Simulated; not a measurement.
# Quasiparticle gap of CF/CF (chair bilayer), part 2 of 2

Aim: the quasiparticle gap of CF/CF (chair bilayer), starting from PBEsol.

PBEsol, then G0W0 on it, plane waves, PAW. Known limits of the many-body steps: not at the basis limit; coarse mesh for a sheet.

So far. Step 3 (The PBEsol band structure): The gap is direct, at Γ.

### Step 4. G0W0 on the 6×6×1 mesh

G0W0 replaces the xc potential by the self-energy, built once from these orbitals. Only a window of levels is corrected, while the sums run over the empty bands that the input names. This step takes PAW set soft_1 files.

This step: G0W0 on PBEsol, plane waves, PAW; PAW set soft_1.

input.yaml

```yaml
crystal:
  lattice:
    - [2.5775015636, 0.0, 0.0]
    - [-1.2887507818, 2.2321818324, 0.0]
    - [0.0, 0.0, 41.4]
  atoms:
    - { symbol: C, position: [0.3333333333, 0.6666666667, 0.4351258358] }
    - { symbol: C, position: [0.6666666667, 0.3333333333, 0.4232116467] }
    - { symbol: F, position: [0.3333333333, 0.6666666667, 0.4680534723] }
    - { symbol: F, position: [0.6666666667, 0.3333333333, 0.3902764968] }
    - { symbol: C, position: [0.3333333333, 0.6666666667, 0.5767883533] }
    - { symbol: C, position: [0.6666666667, 0.3333333333, 0.5648741642] }
    - { symbol: F, position: [0.3333333333, 0.6666666667, 0.6097235032] }
    - { symbol: F, position: [0.6666666667, 0.3333333333, 0.5319465277] }
  periodic: [true, true, false]
kpoints:
  mp_grid: { grid: [6, 6, 1] }
hamiltonian:
  xc: pbesol
  pseudopotentials: { kind: paw, paw: { folder: soft_1 }, xc_functional: pbe }
scf:
  occupations: { method: fixed }
  convergence: { dr2_threshold: 1.0e-10 }
gw:
  n_empty_bands: 220
  ecut_chi: 55.0
  qp_bands: [v2, c2]
  qp_kpoints: band_edges
  screening: { model: contour_deformation }
```

On the command line:

```sh
$ dft run input.yaml --threads 4 --pin off --max-ram 17510MiB --backend cpu --events-out ev --progress --plain --runs-dir out
```

Numbers of over 12 decimals in the logs are rounded to 6 here.

What it wrote:

```text
[...]
Crystal: 8 atoms, lattice volume = 238.193 Å³
Basis set: ecut = 420 eV, 4765 PW (Γ)
Bands: 30, of which v1, the nominal top of the filled ones, is band 22 counted from 1 (21 counted from 0)
Symmetry: 12 space group operations
[...]
k-points: 7 of 36
[...]
SCF iter   1: F=—  HF=-4186.005816 eV  |F-HF|=—  |Δ(HF+E_count)|=         —  Δρ=6.63e-2  dr2=4.54e0  ethr=3.10e-3  ⟨swp⟩=6.4  Hψ=1165  notcnv=0  defer=40
[...]
SCF iter  11: F=-4184.542857 eV  HF=-4184.542857 eV  |F-HF|=1.27e-11  |Δ(HF+E_count)|=  9.56e-10  Δρ=2.03e-7  dr2=4.04e-11  ethr=1.00e-12  ⟨swp⟩=17.6  Hψ=1593  notcnv=0
SCF 1 converged in 11 iterations: F = -4184.542857 eV  dr2 = 4.04e-11
[...]
G₀W₀ screening: q 1/7
[... further progress lines ...]
SCF converged after 11 iterations
Free energy (F): -4184.542857 eV
[...]
Internal energy: -4184.542857 eV  (E = F + TS)
E sigma→0 (E₀):  -4184.542857 eV
Fermi energy:    -7.568478 eV
[...]
--- Band table (eV; the first three rows and the last of 7) ---
  k-point 0: bands = [... 18 lower, -7.5757, -7.5757, -7.5685, -7.5685, -4.6156, -4.3298, -0.1815, -0.1725, ... 4 higher]
  k-point 1: bands = [... 18 lower, -9.0614, -9.0467, -8.1339, -8.1201, -3.5105, -3.2674, 0.0088 (0.0088°), 0.0925 (0.0925°), ... 4 higher]
  k-point 2: bands = [... 18 lower, -11.0626, -11.0181, -8.8268, -8.8020, -2.5277, -2.4491, 0.6458, 0.7837, ... 4 higher]
  k-point 6: bands = [... 18 lower, -11.3439, -11.3439, -10.7652, -10.6857, 1.3848, 1.3848, 1.4458, 1.4458, ... 4 higher]
  ° read free of the cell's end (the report's vacuum.weakly_bound_levels)
  °? not known for the slab's own: over its row's bound_up_to_ev there, or no deeper under its free states than its continued_xc_part_ev in size
--- G₀W₀: contour deformation, 6 samples at zero and on the imaginary axis and 2 off it, 36 q-points, 220 empty bands' worth ---
  eigenvalues of the whole cell's RPA ε∞ on this k-mesh (on a slab, of 1 + 4πα/V) = 1.1629, 1.6219, 1.6219; static W/v taken at q = 0 is 0.692217
  bands read: the sum over 242 bands ends inside a degenerate multiplet in 1 slot, whose members it reads at an even weight; the widest, k=6: bands 242 to 243 (counted from 1) at 1/2 each
  gw.qp_kpoints: band_edges: 4 of 7 stored k-points solved, in 1 pass; an edge of the gap read off the rows below is read off those points alone
    valence top: of the k-points left out ik 4 came nearest to being solved in a further pass, in band 22 (counted from 1, as in the quasiparticle table): it holds the edge there only if its correction is more favourable than any solved in that band by at least 1.580 eV; those differ by 0.648 eV
    conduction bottom: of the k-points left out ik 4 came nearest to being solved in a further pass, in band 23 (counted from 1, as in the quasiparticle table): it holds the edge there only if its correction is more favourable than any solved in that band by at least 2.569 eV; those differ by 0.146 eV
    ik  band        ε_KS         Σx   Σc(E_QP)       V_xc       Z   E_QP_lin       E_QP  E_QP is
     0    21     -7.5685   -25.6115     3.3430   -21.0441  0.8320    -8.8059    -8.7928  root
     0    22     -7.5685   -25.6115     3.3430   -21.0441  0.8320    -8.8059    -8.7928  root
     0    23     -4.6156   -11.0778    -3.5868   -16.7521  0.8513    -2.4855    -2.5281  root
     0    24     -4.3298   -11.5536    -3.6250   -17.3767  0.8480    -2.0795    -2.1318  root
     1    21     -8.1339   -26.8737     3.7702   -21.6362  0.8276    -9.6223    -9.6012  root
     1    22     -8.1201   -26.9260     3.7769   -21.6814  0.8276    -9.6088    -9.5878  root
     1    23     -3.5105   -11.4751    -3.7064   -17.4004  0.8464    -1.2366    -1.2916  root
     1    24     -3.2674   -11.7890    -3.7619   -17.8642  0.8436    -0.8876    -0.9541  root
     2    21     -8.8268   -28.5006     4.3505   -22.3759  0.8216   -10.6367   -10.6010  root
     2    22     -8.8020   -28.5761     4.3585   -22.4441  0.8217   -10.6110   -10.5754  root
     2    23     -2.5277   -10.3591    -3.9584   -16.5509  0.8436    -0.2361    -0.2944  root
     2    24     -2.4491   -10.3977    -3.9764   -16.6259  0.8429    -0.1366    -0.1974  root
     3    21     -9.0786   -28.9931     4.5441   -22.5745  0.8196   -10.9949   -10.9530  root
     3    22     -9.0494   -29.0756     4.5518   -22.6514  0.8196   -10.9634   -10.9218  root
     3    23     -2.2388    -8.8781    -4.1023   -15.1037  0.8456    -0.0654    -0.1156  root
     3    24     -2.2122    -8.8926    -4.1063   -15.1255  0.8454    -0.0349    -0.0856  root
```

Run time: 25 s. Hardware: 4 threads of Arm Neoverse V2, shared host; peak memory 1.1 GiB.

Numbers from this step:

```
bands summed                                 : 242
plane waves in the screening matrix          : 249
q-points in the mesh                         : 36
G0W0 gap on the mesh                         : 6.265 eV
k of the valence top                         : 0, 0, 0
k of the conduction bottom                   : 0, 0, 0
starting gap on the mesh                     : 2.953 eV
Z at the valence top                         : 0.8320
Z at the conduction bottom                   : 0.8513
least direct G0W0 gap on the computed points : 6.265 eV
```

The gap on the mesh goes from 2.95 eV to 6.26 eV, a correction of +3.31 eV. Between the two edge states, bare exchange in place of the xc potential would open the gap by 10.24 eV, and correlation takes back 6.93 eV.

Limits: finite bands, cutoff and mesh; coarse mesh for a sheet. v1 is the top filled band, c1 the lowest empty one. The levels before and after the correction (eV, zero at the valence-band top of each column):

|  | conduction bottom | valence top |
| --- | --- | --- |
| Kohn-Sham | 2.95 | 0.00 |
| G0W0 | 6.26 | 0.00 |

|  | level | occupation | energy (eV) |
| --- | --- | --- | --- |
| Kohn-Sham | Γ v2-v1 | 2 | 0.000 |
| Kohn-Sham | Γ c1 | 0 | 2.953 |
| Kohn-Sham | Γ c2 | 0 | 3.239 |
| G0W0 | Γ v2-v1 | 2 | 0.000 |
| G0W0 | Γ c1 | 0 | 6.265 |
| G0W0 | Γ c2 | 0 | 6.661 |

How the two edges are built up, in eV (the quasiparticle level is the starting level plus Σx plus Σc less Vxc):

| run | edge | start | Σx | Σc | Vxc | Z | QP |
| --- | --- | --- | --- | --- | --- | --- | --- |
| G0W0 | valence top | -7.57 | -25.61 | 3.34 | -21.04 | 0.83 | -8.79 |
| G0W0 | conduction bottom | -4.62 | -11.08 | -3.59 | -16.75 | 0.85 | -2.53 |

### Step 5. Results

```
PBEsol gap           : 2.95 eV, direct
G0W0 gap on the mesh : 6.26 eV, from k = Γ to k = Γ
GW settings          : 6×6×1 mesh, 220 empty bands, screening to 55 eV, PAW set soft_1 files
known limits         : not at the basis limit; coarse mesh for a sheet
```

**Reading.** G0W0 changes the gap by +3.31 eV, from 2.95 eV to 6.26 eV on the mesh: the valence edge shifts by −1.22 eV and the conduction edge by +2.09 eV on the run's own scale; in a sheet such absolute shifts are far from their band limit. Z is 0.83 and 0.85 at the edges, as usual for well-defined quasiparticles. The GW step took 25 s, about 9.0 times the 2.8 s of the PBEsol step. The run is at finite bands, cutoff and mesh; with a second rung (110 bands and 30 eV gave 6.64 eV, 242 bands and 55 eV 6.26 eV), a line in one over the bands estimates the limit at 5.95 eV on this mesh. The mesh in the plane is coarse for a sheet; gap and any exciton binding can still move on denser ones.

[Paths, hosts, dates, memory and timing lines, banners, echoed tables and standing remarks are left out of the program output.]

[Logs are printed without paths, hosts, clocks, repeated set-up lines and the standing remarks that a program may print on its own settings, such as how far it seeks lower states.]

[Runs of the session that timed out or met a known fault of the program may be left out.]

[Cells called generated may have been cut or substituted from an entry of the Crystallography Open Database or the Materials Project.]

[Hosts, paths, dates, database ids (printed as entryN), source tags and the programs' standing remarks are cut or masked in the printed files.]
